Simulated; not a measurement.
# 3-layer 1T-NiS2 (AA) in a perpendicular field

Wanted: the out-of-plane response of the 3-layer 1T-NiS2 (AA). A positive field points along +c.

Main program and level: unnamed code; plane-wave DFT, PBE-D3(BJ), built-in PAW (set soft_1); PAW set soft_1.

## (1) The structure

The cell holds 9 atoms: 6 S and 3 Ni. Its edges and angles: a = 3.350 Å, b = 3.350 Å, c = 55.212 Å, α = 90.0°, β = 90.0°, γ = 120.0°. Regions: layer 1: 1T-NiS2, 3 atoms (2 S and 1 Ni); layer 2: 1T-NiS2, 3 atoms (2 S and 1 Ni); layer 3: 1T-NiS2, 3 atoms (2 S and 1 Ni). Vacuum lies along c.

## (2) Relaxing the slab

The starting cell is a guess, so the in-plane lattice and the atoms are relaxed first, with the slab cut off from its images along the normal.

input.yaml

```yaml
crystal:
  lattice:
    - [3.35, 0.0, 0.0]
    - [-1.675, 2.9011851027, 0.0]
    - [0.0, 0.0, 55.2122382174]
  atoms:
    - { symbol: S, position: [0.6666666667, 0.3333333333, 0.3903120159] }
    - { symbol: Ni, position: [0.0, 0.0, 0.4087627508] }
    - { symbol: S, position: [0.3333333333, 0.6666666667, 0.4272134857] }
    - { symbol: S, position: [0.6666666667, 0.3333333333, 0.4815492651] }
    - { symbol: Ni, position: [0.0, 0.0, 0.5] }
    - { symbol: S, position: [0.3333333333, 0.6666666667, 0.5184507349] }
    - { symbol: S, position: [0.6666666667, 0.3333333333, 0.5727865143] }
    - { symbol: Ni, position: [0.0, 0.0, 0.5912372492] }
    - { symbol: S, position: [0.3333333333, 0.6666666667, 0.6096879841] }
  periodic: [true, true, false]
kpoints:
  mp_grid: { grid: [12, 12, 1] }
hamiltonian:
  xc: pbe
  dispersion: d3bj
  pseudopotentials: { kind: paw, paw: { folder: soft_1 } }
scf:
  occupations: { method: fermi_dirac, width: 0.05 }
  convergence: { dr2_threshold: 1.0e-09 }
relax:
  f_tol: 0.004
  max_steps: 90
  cell: {}
output:
  write_potential: true
  write_density: true
  volumetric_format: npy
```

On the command line:

```
$ dft run input.yaml --threads 4 --pin off --max-ram 8192MiB --backend cpu --events-out ev --progress --plain --runs-dir out
```

Numbers of over 12 decimals in the logs are rounded to 6 here.

The log of the run:

```text
Warning: relax.cell: scf.convergence.dr2_threshold = 1e-9 eV is looser than the 1.84067494448e-10 eV advised for a relaxation that steers and ends on the stress (1e-10 eV for each atom of the cell: 9, times the square of relax.cell.stress_2d_tol = 0.05 N/m over 22.1 Å (the atoms' height at the walk's start and 5 Å past either face), 2.261e-2 GPa, over a crystal's default 0.05). What an SCF threshold leaves in a stress goes as its square root, and in the free energy as the threshold itself, and one threshold admits the most on a small cell: [figures from the program's tests cut] Set scf.convergence.dr2_threshold to 1.84067494448e-10 eV or tighter. [rest of the remark cut]
Engine: dft, x86_64-unknown-linux-gnu
Pseudopotentials: kind: paw
Pseudopotential: S, paw, valence charge 6, recommended cutoff 420 eV (normal), soft_1/S.paw
Pseudopotential: Ni, paw, valence charge 18, recommended cutoff 420 eV (normal), soft_1/Ni.paw
Functional definition: PBE
  parameter kappa = 0.804
  parameter beta = 0.066725
  exchange = pbe_x(kappa = kappa, mu = beta*pi^2/3)
  correlation = pbe_c(beta = beta)
Crystal: 9 atoms, lattice volume = 536.606 Å³
Basis set: ecut = 420 eV, 10637 PW (Γ), exchange–correlation on 48×48×750 points (8 copies of the dense FFT grid, shifted against one another)
Bands: 54, of which v1, the nominal top of the filled ones, is band 45 counted from 1 (44 counted from 0)
Symmetry: 12 space group operations
Space group: P-3m1 (ITA 164), of the structure as read, at distance tolerance 8.1e-5 Å
k-points: 19 of 144
Non-local potential: S, projectors of the file, l = 0: 2, l = 1: 2, l = 2: 1
Non-local potential: Ni, projectors of the file, l = 0: 3, l = 1: 2, l = 2: 3, l = 3: 1
PAW form: soft (Blöchl's): semilocal exchange-correlation on the pseudo side does not see the compensation charge
PAW one-centre angular grid: S, 110 points (default); XC on 64 Gauss nodes
PAW one-centre angular grid: Ni, 590 points (default); XC on 64 Gauss nodes
Initial density: superposition of atomic densities (neutral atoms: chi_scale 0, normalization atom)
Initial wavefunctions: pseudopotential atomic-orbital guess
Functional: x = pbe(κ = 0.804, μ = 0.219515), c = pbe(β = 0.066725)
SCF iter   1: F=—  HF=-22937.089868 eV  |F-HF|=—  |Δ(HF+E_count)|=         —  Δρ=3.90e-2  dr2=9.42e0  ethr=3.10e-3  ⟨swp⟩=23.1  Hψ=8921  notcnv=0
preconditioner: auto → LDOS  [metal: Δε(μ)=0.039 eV  Ē_g=8.399 eV  σ=0.050 eV  W_gap=0.19  n_scr=34 (ndim 8)  ℏωp=13.0 eV  f_vac=0.715  D(μ)=4.31/eV (n_scr^D=20)  β→1.0]
SCF iter   2: F=—  HF=-22935.772866 eV  |F-HF|=—  |Δ(HF+E_count)|=    1.32e0  Δρ=2.60e-2  dr2=3.22e0  ethr=3.10e-3  ⟨swp⟩=5.2  Hψ=2437  notcnv=0
SCF iter   3: F=—  HF=-22935.745152 eV  |F-HF|=—  |Δ(HF+E_count)|=   2.77e-2  Δρ=1.93e-2  dr2=1.63e0  ethr=3.10e-3  ⟨swp⟩=4.6  Hψ=2256  notcnv=0  defer=3
SCF iter   4: F=—  HF=-22935.615092 eV  |F-HF|=—  |Δ(HF+E_count)|=   1.30e-1  Δρ=8.38e-3  dr2=3.48e-1  ethr=1.81e-3  ⟨swp⟩=2.2  Hψ=1249  notcnv=0  defer=3
SCF iter   5: F=—  HF=-22935.592374 eV  |F-HF|=—  |Δ(HF+E_count)|=   2.27e-2  Δρ=6.40e-4  dr2=5.19e-3  ethr=3.86e-4  ⟨swp⟩=3.5  Hψ=1753  notcnv=0  defer=2
SCF iter   6: F=—  HF=-22935.594355 eV  |F-HF|=—  |Δ(HF+E_count)|=   1.98e-3  Δρ=1.83e-3  dr2=1.11e-2  ethr=5.76e-6  ⟨swp⟩=3.4  Hψ=2683  notcnv=0  defer=1
SCF iter   7: F=—  HF=-22935.593253 eV  |F-HF|=—  |Δ(HF+E_count)|=   1.10e-3  Δρ=5.10e-4  dr2=1.09e-3  ethr=5.76e-6  ⟨swp⟩=2.6  Hψ=1708  notcnv=0  defer=1
SCF iter   8: F=—  HF=-22935.593107 eV  |F-HF|=—  |Δ(HF+E_count)|=   1.46e-4  Δρ=6.04e-5  dr2=2.44e-5  ethr=1.21e-6  ⟨swp⟩=3.2  Hψ=2174  notcnv=0  defer=1
SCF iter   9: F=—  HF=-22935.593020 eV  |F-HF|=—  |Δ(HF+E_count)|=   8.74e-5  Δρ=1.70e-5  dr2=4.69e-6  ethr=2.71e-8  ⟨swp⟩=3.2  Hψ=2272  notcnv=0  defer=1
SCF iter  10: F=—  HF=-22935.592843 eV  |F-HF|=—  |Δ(HF+E_count)|=   1.77e-4  Δρ=1.28e-5  dr2=7.15e-7  ethr=5.22e-9  ⟨swp⟩=2.6  Hψ=1825  notcnv=0  defer=1
SCF iter  11: F=—  HF=-22935.592843 eV  |F-HF|=—  |Δ(HF+E_count)|=   1.67e-7  Δρ=1.11e-5  dr2=4.36e-7  ethr=7.94e-10  ⟨swp⟩=2.9  Hψ=2357  notcnv=0  defer=1
SCF iter  12: F=—  HF=-22935.592843 eV  |F-HF|=—  |Δ(HF+E_count)|=   5.22e-8  Δρ=1.49e-6  dr2=2.78e-8  ethr=4.85e-10  ⟨swp⟩=3.1  Hψ=2132  notcnv=0  defer=1
SCF iter  13: F=—  HF=-22935.592843 eV  |F-HF|=—  |Δ(HF+E_count)|=   6.67e-9  Δρ=8.85e-7  dr2=7.26e-9  ethr=3.09e-11  ⟨swp⟩=2.2  Hψ=1433  notcnv=0  defer=1
SCF iter  14: F=-22935.592843 eV  HF=-22935.592843 eV  |F-HF|=4.59e-9  |Δ(HF+E_count)|=   2.10e-9  Δρ=1.22e-7  dr2=2.02e-10  ethr=1.11e-12  ⟨swp⟩=10.7  Hψ=9132  notcnv=0
SCF 1 converged in 14 iterations: F = -22935.592843 eV  dr2 = 2.02e-10
  greatest PAW one-centre occupation: 1.000 electrons in one spin orbital (limit 2), on the Ni atom at site 4 (counted from 0), in its partial waves of l = 1
relax step   1: F+E_penalty+E_count = -22935.59284299 eV  Δ(F+E_penalty+E_count) = +0.000e0 eV  max|allowed force component| = 1.951e0 eV/Å  Δτ_max = 0.0000 Å  P = +13.472 N/m  Ω = 536.606 Å³  fix = [c, alpha, beta]  reactions: c +0.000 N/m  (14 SCF iters, accepted)
Crystal: 9 atoms, lattice volume = 524.762 Å³
Basis set: ecut = 420 eV, 10409 PW (Γ), exchange–correlation on 48×48×750 points (8 copies of the dense FFT grid, shifted against one another)
Initial density: handed on by an earlier stage of this run
Initial wavefunctions: those handed on with the density
iter 1 solved again at ethr=1.23e-4 eV; its pass at ethr=3.10e-3 eV (dr2=1.10e-1 eV) is discarded
SCF iter   1: F=—  HF=-22936.380947 eV  |F-HF|=—  |Δ(HF+E_count)|=         —  Δρ=8.65e-3  dr2=1.15e-1  ethr=1.23e-4  ⟨swp⟩=3.6  Hψ=7767  notcnv=0
preconditioner: auto → LDOS  [metal: Δε(μ)=0.013 eV  Ē_g=7.868 eV  σ=0.050 eV  W_gap=0.07  n_scr=34 (ndim 8)  ℏωp=13.2 eV  f_vac=0.716  D(μ)=3.07/eV (n_scr^D=18)  β→1.0]
SCF iter   2: F=—  HF=-22936.388457 eV  |F-HF|=—  |Δ(HF+E_count)|=   7.51e-3  Δρ=3.08e-3  dr2=4.67e-2  ethr=1.23e-4  ⟨swp⟩=4.2  Hψ=2110  notcnv=0
SCF iter   3: F=—  HF=-22936.384020 eV  |F-HF|=—  |Δ(HF+E_count)|=   4.44e-3  Δρ=2.12e-3  dr2=2.10e-2  ethr=5.19e-5  ⟨swp⟩=3.8  Hψ=2579  notcnv=0  defer=4
SCF iter   4: F=—  HF=-22936.382051 eV  |F-HF|=—  |Δ(HF+E_count)|=   1.97e-3  Δρ=6.45e-4  dr2=2.66e-3  ethr=2.34e-5  ⟨swp⟩=2.7  Hψ=1605  notcnv=0  defer=3
SCF iter   5: F=—  HF=-22936.381725 eV  |F-HF|=—  |Δ(HF+E_count)|=   3.26e-4  Δρ=1.04e-4  dr2=3.70e-5  ethr=2.95e-6  ⟨swp⟩=2.4  Hψ=1790  notcnv=0  defer=3
SCF iter   6: F=—  HF=-22936.381747 eV  |F-HF|=—  |Δ(HF+E_count)|=   2.22e-5  Δρ=4.01e-5  dr2=5.59e-6  ethr=4.11e-8  ⟨swp⟩=3.5  Hψ=2570  notcnv=0  defer=3
[...]
relax step   5: F+E_penalty+E_count = -22936.57292095 eV  Δ(F+E_penalty+E_count) = -6.071e-3 eV  max|allowed force component| = 1.401e-1 eV/Å  Δτ_max = 0.1924 Å  P = -0.021 N/m  Ω = 536.120 Å³  energy of the carried Pulay correction = +3.780e-5 eV  fix = [c, alpha, beta]  reactions: c -0.000 N/m  (12 SCF iters, accepted)
[...]
relax step   6: F+E_penalty+E_count = -22936.57971800 eV  Δ(F+E_penalty+E_count) = -6.797e-3 eV  max|allowed force component| = 3.347e-2 eV/Å  Δτ_max = 0.0598 Å  P = -0.049 N/m  Ω = 537.164 Å³  energy of the carried Pulay correction = -4.330e-5 eV  fix = [c, alpha, beta]  reactions: c -0.000 N/m  (11 SCF iters, accepted)
[...]
relax step   7: F+E_penalty+E_count = -22936.57985480 eV  Δ(F+E_penalty+E_count) = -1.368e-4 eV  max|allowed force component| = 3.956e-2 eV/Å  Δτ_max = 0.0142 Å  P = -0.047 N/m  Ω = 536.188 Å³  energy of the carried Pulay correction = +3.251e-5 eV  fix = [c, alpha, beta]  reactions: c -0.000 N/m  (10 SCF iters, accepted)
[...]
relax step   8: F+E_penalty+E_count = -22936.57999674 eV  Δ(F+E_penalty+E_count) = -1.419e-4 eV  max|allowed force component| = 1.370e-3 eV/Å  Δτ_max = 0.0040 Å  P = -0.003 N/m  Ω = 536.487 Å³  energy of the carried Pulay correction = +9.239e-6 eV  fix = [c, alpha, beta]  reactions: c -0.000 N/m  (9 SCF iters, accepted)
Initial wavefunctions: pseudopotential atomic-orbital guess (no wavefunctions were taken with the density)
iter 1 solved again at ethr=4.50e-7 eV; its pass at ethr=3.10e-3 eV (dr2=4.05e-4 eV) is discarded
SCF iter   1: F=—  HF=-22936.580178 eV  |F-HF|=—  |Δ(HF+E_count)|=         —  Δρ=2.85e-6  dr2=4.08e-8  ethr=4.50e-7  ⟨swp⟩=5.7  Hψ=13252  notcnv=0
eigensolver tolerance schedule: the retry pair's looser diagonalisation over-reported the residual by 9932.48 of it (diagonalisation noise at an unbounded share of the residual, at the tolerance the schedule requests for it); recorded, not acted on — ethr = c·dr2/N_el stays at c = 1.0e-1
preconditioner: auto → LDOS  [metal: Δε(μ)=0.025 eV  Ē_g=7.812 eV  σ=0.050 eV  W_gap=0.13  n_scr=34 (ndim 8)  ℏωp=13.0 eV  f_vac=0.733  D(μ)=5.23/eV (n_scr^D=22)  β→1.0]
SCF iter   2: F=—  HF=-22936.579988 eV  |F-HF|=—  |Δ(HF+E_count)|=   1.91e-4  Δρ=6.46e-6  dr2=1.79e-7  ethr=4.53e-11  ⟨swp⟩=6.3  Hψ=4652  notcnv=0
SCF iter   3: F=—  HF=-22936.579987 eV  |F-HF|=—  |Δ(HF+E_count)|=   4.23e-8  Δρ=1.52e-6  dr2=1.69e-8  ethr=4.53e-11  ⟨swp⟩=2.4  Hψ=1928  notcnv=0
SCF iter   4: F=—  HF=-22936.579987 eV  |F-HF|=—  |Δ(HF+E_count)|=   8.23e-9  Δρ=1.46e-6  dr2=9.99e-9  ethr=1.87e-11  ⟨swp⟩=2.0  Hψ=1580  notcnv=0
SCF iter   5: F=—  HF=-22936.579987 eV  |F-HF|=—  |Δ(HF+E_count)|=   2.24e-9  Δρ=1.29e-6  dr2=6.61e-9  ethr=1.11e-11  ⟨swp⟩=1.2  Hψ=1156  notcnv=0
SCF iter   6: F=—  HF=-22936.579987 eV  |F-HF|=—  |Δ(HF+E_count)|=   3.18e-9  Δρ=7.34e-7  dr2=1.80e-9  ethr=7.35e-12  ⟨swp⟩=2.2  Hψ=1584  notcnv=0
SCF iter   7: F=—  HF=-22936.579987 eV  |F-HF|=—  |Δ(HF+E_count)|=   1.47e-9  Δρ=6.94e-7  dr2=2.70e-9  ethr=1.11e-12  ⟨swp⟩=17.6  Hψ=8758  notcnv=0
SCF iter   8: F=-22936.579987 eV  HF=-22936.579987 eV  |F-HF|=1.23e-9  |Δ(HF+E_count)|=  4.69e-10  Δρ=3.91e-7  dr2=8.50e-10  ethr=1.11e-12  ⟨swp⟩=8.7  Hψ=7885  notcnv=0
SCF 9 converged in 8 iterations: F = -22936.579987 eV  dr2 = 8.50e-10
relax step   9: F+E_penalty+E_count = -22936.57998748 eV  Δ(F+E_penalty+E_count) = +9.260e-6 eV  max|allowed force component| = 1.372e-3 eV/Å  Δτ_max = 0.0000 Å  P = -0.007 N/m  Ω = 536.487 Å³  fix = [c, alpha, beta]  reactions: c -0.000 N/m  stress off target by 7.38e-3 N/m on what of the cell is left free  SCF on the basis re-selected at this cell (its energy is not comparable with the rows above)  (8 SCF iters)
basis re-selected at this cell: Δ(F+E_penalty+E_count) = +9.260e-6 eV, ΔP = -0.004 N/m vs the last step (what re-selecting the basis moved, of the pressure what is left beyond the Pulay correction that the steps carried, after the strain that the cell walked since its last selection, with what the two solves' SCF thresholds leave and, on support functions, any second-order correction that the steps lacked; it is no m [...]
WARN: The output density's exchange-correlation potential varies sharply where the density is thin. Do not read a vacuum level from v_tot or v_xc, or from such a field of the output density. On a cell that repeats whose density bears no net charge and no dipole along the vacuum's axis use v_es (v_loc + v_h of the components); under efield.dipole_correction with no amplitude use v_es + v_field, which holds any externa [...]
SCF converged after 8 iterations
Free energy (F): -22936.579987 eV
Harris-Foulkes:  -22936.579987 eV  (|F-HF|=1.23e-9)
Internal energy: -22936.538651 eV  (E = F + TS)
E sigma→0 (E₀):  -22936.559319 eV
Entropy (-TS):   -0.041336 eV (-4.593 meV/atom)
Fermi energy:    -5.523265 eV
--- Per-component energies (eV) ---
  E_band       = -2630.203459
  E_kinetic    = 1650.212944
  E_local      = -728105.638387  (includes V_loc(G=0)·N_el)
  E_nonlocal   = -153.202911
  E_hartree    = 363371.327016
  E_xc         = -872.214739
  E_vxc        = -933.822080  (∫ρ·V_xc dr)
  E_paw        = -8607.969321  (= ΣΔE_a)
  E_vpaw       = -1830.406072  (= ΣTr[D̂ρ^β])
  E_aug_tail   = 0.002707  (compensation charges beyond the density's cutoff)
  E_ewald      = 349784.035731
  E_disp       = -3.091692  (pairwise vdW)
  E_smearing   = -0.041336  (= −TS)
  E_closure    = 0.000000  (closes the sum)
  Σ components = -22936.579987   (vs F -22936.579987, Δ=0.00e0)
--- Forces (eV/Å), atoms counted from 1 ---
  atom   1  S      0.00000000    -0.00000000    -0.00020288
  atom   2  Ni    -0.00000000    -0.00000000     0.00126401
  atom   3  S      0.00000000     0.00000000    -0.00137215
  atom   4  S     -0.00000000    -0.00000000     0.00043354
  atom   5  Ni     0.00000000     0.00000000     0.00000000
  atom   6  S     -0.00000000     0.00000000    -0.00043354
  atom   7  S     -0.00000000    -0.00000000     0.00137215
  atom   8  Ni     0.00000000     0.00000000    -0.00126401
  atom   9  S      0.00000000     0.00000000     0.00020288
  max |Σ_I F_I| component: 3.01e-17 eV/Å
--- 2D stress c σ (N/m, compression-positive) ---
       -0.007379      -0.000000       0.000000
        0.000000      -0.007379       0.000000
        0.000000       0.000000      -0.000000
  P = ½ c Tr σ = -0.0074 N/m
--- Band table (eV; the first three rows and the last of 19) ---
  k-point 0: bands = [... 41 lower, -5.9336, -5.9336, -5.5516, -4.5265, -4.4722, -4.4722, -4.0798, -4.0798, ... 5 higher]
  k-point 1: bands = [... 41 lower, -6.1807, -5.9817, -5.3043, -4.9937, -4.5559, -4.4271, -4.2779, -4.1788, ... 5 higher]
  k-point 2: bands = [... 41 lower, -6.4164, -6.1822, -6.0627, -5.4319, -4.8954, -4.7085, -4.6764, -4.2104, ... 5 higher]
  k-point 18: bands = [... 41 lower, -7.3350, -7.3350, -7.1417, -7.1417, -5.5956, -5.5956, -4.8053, -4.8053, ... 5 higher]
  the weakly bound empty levels are not read free of the cell's end (no_gap_told)
--- Relaxed structure (8 steps of the walk, 8 accepted, 1 SCFs on fresh bases) ---
  F+E_penalty+E_count = -22936.57998748 eV   max|allowed force component| = 1.372e-3 eV/Å   (the final SCF, on the basis selected at the relaxed cell)
  cell:  # Å, volume = 536.4872 Å³
    - [3.349629, 0, 0]
    - [-1.674814, 2.900864, 0]
    - [0, 0, 55.2122382174]
  atoms:
    - { symbol: S, position: [0.666667, 0.333333, 0.397700] }
    - { symbol: Ni, position: [6.284386467538301e-18, 0, 0.419066] }
    - { symbol: S, position: [0.333333, 0.666667, 0.439759] }
    - { symbol: S, position: [0.666667, 0.333333, 0.479007] }
    - { symbol: Ni, position: [0, 0, 0.5] }
    - { symbol: S, position: [0.333333, 0.666667, 0.520993] }
    - { symbol: S, position: [0.666667, 0.333333, 0.560241] }
    - { symbol: Ni, position: [-6.284386467538197e-18, 0, 0.580934] }
    - { symbol: S, position: [0.333333, 0.666667, 0.602300] }
```

The job ended after 1.7 min (4 threads of Intel Xeon Platinum 8488C (Sapphire Rapids), shared host; peak memory 1.3 GiB).

This run has no spin polarisation, although Ni can carry a moment.

Step by step:

```
step  energy less that of the first step (eV)  largest force component (eV/Å)  volume (Å³)
   1                                   0.0000                          1.9506       536.61
   2                                  -0.7887                          0.5874       524.76
   3                                  -0.9198                          0.1209       528.45
   4                                  -0.9740                          0.0589       533.06
   5                                  -0.9801                          0.1401       536.12
   6                                  -0.9869                          0.0335       537.16
   7                                  -0.9870                          0.0396       536.19
   8                                  -0.9872                          0.0014       536.49
  9*                                  -0.9871                          0.0014       536.49
```

Relaxation steps marked * repeat the geometry before them on a plane-wave basis chosen anew for their cell, so energy and pressure can jump there.

The run keeps the 12 symmetry operations that it works with, so distortions that break them were not tested.

```
cell as run  before  after  change
      a (Å)   3.350  3.350  -0.0 %
      b (Å)   3.350  3.350  -0.0 %
```

The atoms that moved most (Å, along periodic axes as changes of fractional coordinates times the final cell, across vacuum about the mean position):

```
atom     dx     dy      dz  length
  S3  0.000  0.000   0.693   0.693
  S7  0.000  0.000  -0.693   0.693
 Ni2  0.000  0.000   0.569   0.569
 Ni8  0.000  0.000  -0.569   0.569
  S1  0.000  0.000   0.408   0.408
  S9  0.000  0.000  -0.408   0.408
  S6  0.000  0.000   0.140   0.140
  S4  0.000  0.000  -0.140   0.140
```

The relaxed structure:

```cif
data_structure
_symmetry_space_group_name_H-M 'P 1'
_symmetry_Int_Tables_number 1
_cell_length_a 3.3496
_cell_length_b 3.3496
_cell_length_c 55.2122
_cell_angle_alpha 90.000
_cell_angle_beta 90.000
_cell_angle_gamma 120.000
_cell_volume 536.49
loop_
_atom_site_label
_atom_site_type_symbol
_atom_site_fract_x
_atom_site_fract_y
_atom_site_fract_z
_atom_site_occupancy
S1 S 0.66667 0.33333 0.39770 1
Ni2 Ni 0.00000 0.00000 0.41907 1
S3 S 0.33333 0.66667 0.43976 1
S4 S 0.66667 0.33333 0.47901 1
Ni5 Ni 0.00000 0.00000 0.50000 1
S6 S 0.33333 0.66667 0.52099 1
S7 S 0.66667 0.33333 0.56024 1
Ni8 Ni 0.00000 0.00000 0.58093 1
S9 S 0.33333 0.66667 0.60230 1
```

This step gave:

- energy at zero smearing: -22936.5593 eV

The lattice constant a goes from 3.350 to 3.350 Å.

[end of part 1 of 3]

[Logs are printed without paths, hosts, clocks, repeated set-up lines and the standing remarks that a program may print on its own settings, such as how far it seeks lower states.]

[Hosts, paths, dates, database ids (printed as entryN), source tags and the programs' standing remarks are cut or masked in the printed files.]

[Maps of the electrostatic potential energy from the program leave out the sawtooth potential of an applied field or a dipole correction, so their vacuum need not be flat; planar profiles and work functions include it.]
